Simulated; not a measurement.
# What other settings do to the phonons of CaMg2PN (built on the sites of a database entry of CaMg2N2), part 3 of 3

Wanted: the effect of changed and faulty phonon settings on CaMg2PN (built on the sites of a database entry of CaMg2N2).

DFT PBEsol, scalar-relativistic, plane waves, norm-conserving pseudopotentials.

So far. Step 2 (Linear response at the zone centre): Before it was imposed, the acoustic sum rule was missed by 0.0099 eV/Å² and the charge sum rule by 0.013 e. Small misses are needed for a sound result but don't prove that mesh and cutoff are converged. The lowest optical mode is real, 169 cm⁻¹. Step 3 (The dispersion): Symmetry leaves 2 wavevectors to solve. The lowest mode among them, the acoustic zeros apart, lies at q = (0, -0.5, 0) and is real, 70.7 cm⁻¹.

The structure was built from a prototype and need not be the compound's stable phase.

### Step 5. Test: a typed displacement of 0.08 Å

The change under test: a typed displacement of 0.08 Å. A short step drowns in force noise and a long one picks up anharmonic terms. Against the base run the input also has finite displacements, to which this key belongs, in place of linear response, in the unit cell, no typed dielectric and Born tensors and a 9×9×4 k mesh.

The input, input.yaml:

```yaml
crystal:
  lattice:
    - [3.8940140477, 0.0, 0.0]
    - [-1.9470070238, 3.372315088, 0.0]
    - [0.0, 0.0, 6.4686956691]
  atoms:
    - { symbol: Ca, position: [0.0, 0.0, 0.5211152928] }
    - { symbol: Mg, position: [0.3333333333, 0.6666666667, 0.8400774418] }
    - { symbol: Mg, position: [0.6666666667, 0.3333333333, 0.106775723] }
    - { symbol: P, position: [0.3333333333, 0.6666666667, 0.2587384719] }
    - { symbol: "N", position: [0.6666666667, 0.3333333333, 0.7732930704] }
kpoints:
  mp_grid: { grid: [9, 9, 4] }
hamiltonian:
  xc: pbesol
  pseudopotentials: { kind: nc }
scf:
  occupations: { method: fixed }
output:
  eigenvalues: true
phonons:
  method: fd
  supercell: [1, 1, 1]
  amplitude: 0.08
```

Command:

```bash
$ dft run input.yaml --threads 8 --pin off --max-ram 14336MiB --backend cpu --events-out ev --progress --plain --runs-dir out
```

Numbers of over 12 decimals in the logs are rounded to 6 here.

The program printed:

```text
[...]
Crystal: 5 atoms, lattice volume = 84.946 Å³
Basis set: ecut = 1142.878222 eV, 7499 PW (Γ), exchange–correlation on 90×90×144 points (8 copies of the dense FFT grid, shifted against one another)
Bands: 25, of which v1, the nominal top of the filled ones, is band 20 counted from 1 (19 counted from 0)
Symmetry: 6 space group operations
k-points: 43 of 324 (time reversal used)
[...]
SCF iter   1: F=—  HF=-4753.883150 eV  |F-HF|=—  |Δ(HF+E_count)|=         —  Δρ=5.22e-2  dr2=5.26e0  ethr=3.10e-3  ⟨swp⟩=8.6  Hψ=5490  notcnv=0  defer=119
[...]
SCF iter  10: F=-4752.555969 eV  HF=-4752.555969 eV  |F-HF|=1.82e-11  |Δ(HF+E_count)|=   1.25e-9  Δρ=9.94e-7  dr2=6.50e-10  ethr=2.50e-12  ⟨swp⟩=16.3  Hψ=9504  notcnv=0
SCF 1 converged in 10 iterations: F = -4752.555969 eV  dr2 = 6.50e-10
WARN: the harmonic batch is taken at displacements of 0.04 Å and a dr2 threshold of 1.0e-9 eV from here on, in place of the typed 0.08 Å and 1.0e-9 eV, a step that its levels, its solves or its constants may not bear out (scf.occupations.method, Limitations)
SCF iter   1: F=—  HF=-4753.883150 eV  |F-HF|=—  |Δ(HF+E_count)|=         —  Δρ=5.22e-2  dr2=5.26e0  ethr=3.10e-3  ⟨swp⟩=8.6  Hψ=5490  notcnv=0  defer=119
[...]
SCF iter  10: F=-4752.555969 eV  HF=-4752.555969 eV  |F-HF|=1.82e-11  |Δ(HF+E_count)|=   1.25e-9  Δρ=9.94e-7  dr2=6.50e-10  ethr=2.50e-12  ⟨swp⟩=16.3  Hψ=9504  notcnv=0
SCF 2 converged in 10 iterations: F = -4752.555969 eV  dr2 = 6.50e-10
Symmetry: 2 space group operations
k-points: 95 of 324 (time reversal used)
[...]
iter 1 solved again at ethr=1.19e-5 eV; its pass at ethr=3.10e-3 eV (dr2=4.78e-3 eV) is discarded
[...]
SCF iter   8: F=-4752.552113 eV  HF=-4752.552113 eV  |F-HF|=3.64e-12  |Δ(HF+E_count)|=  9.37e-11  Δρ=3.27e-7  dr2=6.06e-11  ethr=1.00e-12  ⟨swp⟩=7.0  Hψ=10485  notcnv=0
SCF 3 converged in 8 iterations: F = -4752.552113 eV  dr2 = 6.06e-11
[...]
SCF iter   8: F=-4752.552076 eV  HF=-4752.552076 eV  |F-HF|=9.09e-12  |Δ(HF+E_count)|=  1.18e-10  Δρ=3.82e-7  dr2=7.38e-11  ethr=1.00e-12  ⟨swp⟩=6.9  Hψ=10515  notcnv=0
SCF 4 converged in 8 iterations: F = -4752.552076 eV  dr2 = 7.38e-11
[...]
SCF iter   9: F=-4752.549172 eV  HF=-4752.549172 eV  |F-HF|=9.09e-13  |Δ(HF+E_count)|=  2.73e-11  Δρ=1.26e-7  dr2=7.93e-12  ethr=1.00e-12  ⟨swp⟩=6.0  Hψ=9708  notcnv=0
SCF 5 converged in 9 iterations: F = -4752.549172 eV  dr2 = 7.93e-12
[...]
SCF iter   9: F=-4752.549194 eV  HF=-4752.549194 eV  |F-HF|=1.82e-12  |Δ(HF+E_count)|=  1.82e-11  Δρ=1.09e-7  dr2=6.92e-12  ethr=1.00e-12  ⟨swp⟩=6.0  Hψ=9697  notcnv=0
SCF 6 converged in 9 iterations: F = -4752.549194 eV  dr2 = 6.92e-12
[...]
SCF iter   8: F=-4752.551510 eV  HF=-4752.551510 eV  |F-HF|=1.82e-11  |Δ(HF+E_count)|=  1.89e-10  Δρ=2.85e-7  dr2=5.50e-11  ethr=1.00e-12  ⟨swp⟩=5.1  Hψ=11900  notcnv=0
SCF 7 converged in 8 iterations: F = -4752.551510 eV  dr2 = 5.50e-11
[...]
SCF 8 converged in 8 iterations: F = -4752.551608 eV  dr2 = 5.90e-11
[...]
SCF 9 converged in 8 iterations: F = -4752.548835 eV  dr2 = 4.88e-11
[...]
SCF 10 converged in 8 iterations: F = -4752.548732 eV  dr2 = 4.59e-11
[...]
SCF 11 converged in 8 iterations: F = -4752.552536 eV  dr2 = 2.49e-11
[...]
SCF 12 converged in 8 iterations: F = -4752.552540 eV  dr2 = 3.17e-11
the harmonic batch is solved at displacements of 0.02 Å and a dr2 threshold of 1.0e-9 eV too, to whose constants those of 0.04 Å and 1.0e-9 eV are held (scf.occupations.method, Limitations)
[...]
SCF 13 converged in 10 iterations: F = -4752.555969 eV  dr2 = 6.50e-10
[...]
SCF iter   8: F=-4752.555007 eV  HF=-4752.555007 eV  |F-HF|=9.09e-13  |Δ(HF+E_count)|=  9.09e-12  Δρ=1.89e-7  dr2=2.07e-11  ethr=1.00e-12  ⟨swp⟩=6.1  Hψ=9899  notcnv=0
SCF 14 converged in 8 iterations: F = -4752.555007 eV  dr2 = 2.07e-11
[...]
SCF iter   8: F=-4752.554995 eV  HF=-4752.554995 eV  |F-HF|=2.73e-12  |Δ(HF+E_count)|=  6.73e-11  Δρ=2.03e-7  dr2=2.16e-11  ethr=1.00e-12  ⟨swp⟩=6.2  Hψ=9910  notcnv=0
SCF 15 converged in 8 iterations: F = -4752.554995 eV  dr2 = 2.16e-11
[...]
SCF iter   8: F=-4752.554266 eV  HF=-4752.554266 eV  |F-HF|=9.09e-13  |Δ(HF+E_count)|=  1.34e-10  Δρ=1.31e-7  dr2=1.68e-11  ethr=1.00e-12  ⟨swp⟩=6.5  Hψ=10011  notcnv=0
SCF 16 converged in 8 iterations: F = -4752.554266 eV  dr2 = 1.68e-11
[...]
SCF iter   9: F=-4752.554279 eV  HF=-4752.554279 eV  |F-HF|=1.82e-12  |Δ(HF+E_count)|=  2.00e-11  Δρ=6.85e-8  dr2=2.55e-12  ethr=1.00e-12  ⟨swp⟩=5.1  Hψ=8281  notcnv=0
SCF 17 converged in 9 iterations: F = -4752.554279 eV  dr2 = 2.55e-12
[...]
SCF iter   8: F=-4752.554861 eV  HF=-4752.554861 eV  |F-HF|=9.09e-13  |Δ(HF+E_count)|=  1.46e-11  Δρ=1.29e-7  dr2=8.87e-12  ethr=1.00e-12  ⟨swp⟩=6.1  Hψ=9892  notcnv=0
SCF 18 converged in 8 iterations: F = -4752.554861 eV  dr2 = 8.87e-12
[...]
SCF iter   8: F=-4752.554873 eV  HF=-4752.554873 eV  |F-HF|=4.55e-12  |Δ(HF+E_count)|=  4.27e-11  Δρ=1.34e-7  dr2=1.05e-11  ethr=1.00e-12  ⟨swp⟩=6.4  Hψ=10201  notcnv=0
SCF 19 converged in 8 iterations: F = -4752.554873 eV  dr2 = 1.05e-11
[...]
SCF iter   8: F=-4752.554182 eV  HF=-4752.554182 eV  |F-HF|=7.28e-12  |Δ(HF+E_count)|=  2.00e-11  Δρ=1.35e-7  dr2=1.27e-11  ethr=1.00e-12  ⟨swp⟩=6.0  Hψ=9726  notcnv=0
SCF 20 converged in 8 iterations: F = -4752.554182 eV  dr2 = 1.27e-11
[...]
SCF iter   8: F=-4752.554163 eV  HF=-4752.554163 eV  |F-HF|=1.82e-12  |Δ(HF+E_count)|=  2.64e-11  Δρ=1.35e-7  dr2=1.19e-11  ethr=1.00e-12  ⟨swp⟩=6.0  Hψ=9811  notcnv=0
SCF 21 converged in 8 iterations: F = -4752.554163 eV  dr2 = 1.19e-11
[...]
SCF iter   8: F=-4752.555109 eV  HF=-4752.555109 eV  |F-HF|=2.73e-12  |Δ(HF+E_count)|=  4.55e-11  Δρ=1.12e-7  dr2=8.12e-12  ethr=1.00e-12  ⟨swp⟩=5.9  Hψ=9093  notcnv=0
SCF 22 converged in 8 iterations: F = -4752.555109 eV  dr2 = 8.12e-12
[...]
SCF iter   8: F=-4752.555114 eV  HF=-4752.555114 eV  |F-HF|=1.82e-12  |Δ(HF+E_count)|=  3.09e-11  Δρ=1.40e-7  dr2=9.44e-12  ethr=1.00e-12  ⟨swp⟩=6.0  Hψ=9437  notcnv=0
SCF 23 converged in 8 iterations: F = -4752.555114 eV  dr2 = 9.44e-12
the harmonic batch is taken at displacements of 0.02 Å and a dr2 threshold of 1.0e-9 eV from here on, in place of 0.04 Å and 1.0e-9 eV, a step that its levels, its solves or its constants may not bear out (scf.occupations.method, Limitations); of what is allowed (1 % of a squared frequency or a pattern's product, and what the solves leave) the two part by 0.10
SCF converged after 10 iterations
Free energy (F): -4752.555969 eV
[...]
Internal energy: -4752.555969 eV  (E = F + TS)
E sigma→0 (E₀):  -4752.555969 eV
Fermi energy:    7.387903 eV
[...]
--- Forces (eV/Å), atoms counted from 1 ---
  atom   1  Ca     0.00000000     0.00000000     0.00040382
  atom   2  Mg     0.00000000    -0.00000000    -0.00000317
  atom   3  Mg     0.00000000     0.00000000     0.00035344
  atom   4  P     -0.00000000    -0.00000000    -0.00055485
  atom   5  N      0.00000000     0.00000000    -0.00023572
  max |Σ_I F_I| component: 3.65e-5 eV/Å
--- Band table (eV; the first three rows and the last of 43) ---
  k-point 0: bands = [... 16 lower, 5.8292, 6.8836, 7.3879, 7.3879, 8.1685, 10.6691, 11.1477, 11.1477, ... 1 higher]
  k-point 1: bands = [... 16 lower, 5.8601, 5.9002, 7.3119, 7.3119, 9.0433, 10.7049, 11.0469, 11.0469, ... 1 higher]
  k-point 2: bands = [... 16 lower, 5.8935, 5.8935, 7.2354, 7.2354, 9.6469, 10.7786, 10.9574, 10.9574, ... 1 higher]
  k-point 42: bands = [... 16 lower, 4.3080, 4.8098, 5.8759, 6.0626, 10.1691, 10.6679, 11.1068, 12.1055, ... 1 higher]
--- Phonons: 10 displaced members + reference (amplitude 0.02 Å, Σ member SCF iterations 81) ---
  symmetry images taken by strict's conditions (phonons.symmetry_images: auto; settled by no image being taken that strict refuses)
  ASR residual: 6.070e-3 → 0.000e0 eV/Å²; symmetrization residual: 1.710e-4 eV/Å²
  largest component of a force at the reference: 5.5e-4 eV/Å
  ASR residual per site (eV/Å²): 2.07e-4 6.07e-3 4.56e-3 1.41e-4 2.37e-4
[...]
```

Run time: 2.5 min. Hardware: 8 threads of Arm Neoverse V2, shared host; peak memory 1.1 GiB.

This step gave:

| Item | Value |
| --- | --- |
| gap on the k-mesh | 0.7806 eV |
| sum-rule residual before enforcement | 0.006070 eV/Å² |

Without the LO-TO term. Patterns of degenerate modes are one choice out of their space. Modes at Γ, with each element's share of the kinetic energy:

| mode | frequency (cm⁻¹) | symmetry | Ca % | Mg % | P % | N % |
| --- | --- | --- | --- | --- | --- | --- |
| 1 | 0.0 | acoustic | 30 | 36 | 23 | 10 |
| 2 | 0.0 | acoustic | 30 | 36 | 23 | 10 |
| 3 | 0.0 | acoustic | 30 | 36 | 23 | 10 |
| 4 | 169.4 | E | 61 | 15 | 1 | 23 |
| 5 | 169.4 | E | 61 | 15 | 1 | 23 |
| 6 | 219.8 | E | 6 | 43 | 36 | 15 |
| 7 | 219.8 | E | 6 | 43 | 36 | 15 |
| 8 | 240.5 | A1 | 38 | 16 | 38 | 8 |
| 9 | 285.3 | E | 2 | 46 | 0 | 52 |
| 10 | 285.3 | E | 2 | 46 | 0 | 52 |
| 11 | 289.2 | A1 | 28 | 52 | 10 | 10 |
| 12 | 353.6 | A1 | 0 | 74 | 25 | 2 |
| 13 | 386.6 | E | 1 | 59 | 40 | 0 |
| 14 | 386.6 | E | 1 | 59 | 40 | 0 |
| 15 | 419.6 | A1 | 4 | 22 | 4 | 70 |

With finite displacements and a typed displacement of 0.08 Å in place of linear response, the modes at Γ move by less than 0.1 cm⁻¹. The program judged the typed step too long and went on with 0.02 Å, as its log says.

### Step 6. What came out

| Quantity | Value |
| --- | --- |
| highest optical mode at the zone centre (no LO-TO term), base | 420 cm⁻¹ |
| lowest optical zone-centre mode, base | 169 cm⁻¹ |
| highest optical mode at the zone centre (no LO-TO term), a typed displacement of 0.08 Å | 420 cm⁻¹ |
| lowest optical zone-centre mode, a typed displacement of 0.08 Å | 169 cm⁻¹ |

With three SCF iterations the run did not converge: too few SCF iterations. With finite displacements and a typed displacement of 0.08 Å in place of linear response, the modes at Γ move by less than 0.1 cm⁻¹. The program judged the typed step too long and went on with 0.02 Å, as its log says. With the field response the log warns that the k mesh is coarse for the force constants too, so the frequencies may not be converged. The q mesh is too sparse to interpolate, so only the solved wavevectors are given. The program warns that the interpolation holds no quadrupole term, so branches close to Γ can be off in this crystal. The starting cell was built on a prototype and not taken from a measurement, so the phase need not exist. These are harmonic frequencies at zero temperature: anharmonic shifts, linewidths and thermal expansion are left out.

[Logs are printed without paths, hosts, clocks, repeated set-up lines and the standing remarks that a program may print on its own settings, such as how far it seeks lower states.]

[Hosts, paths, dates, database ids (printed as entryN), source tags and the programs' standing remarks are cut or masked in the printed files.]
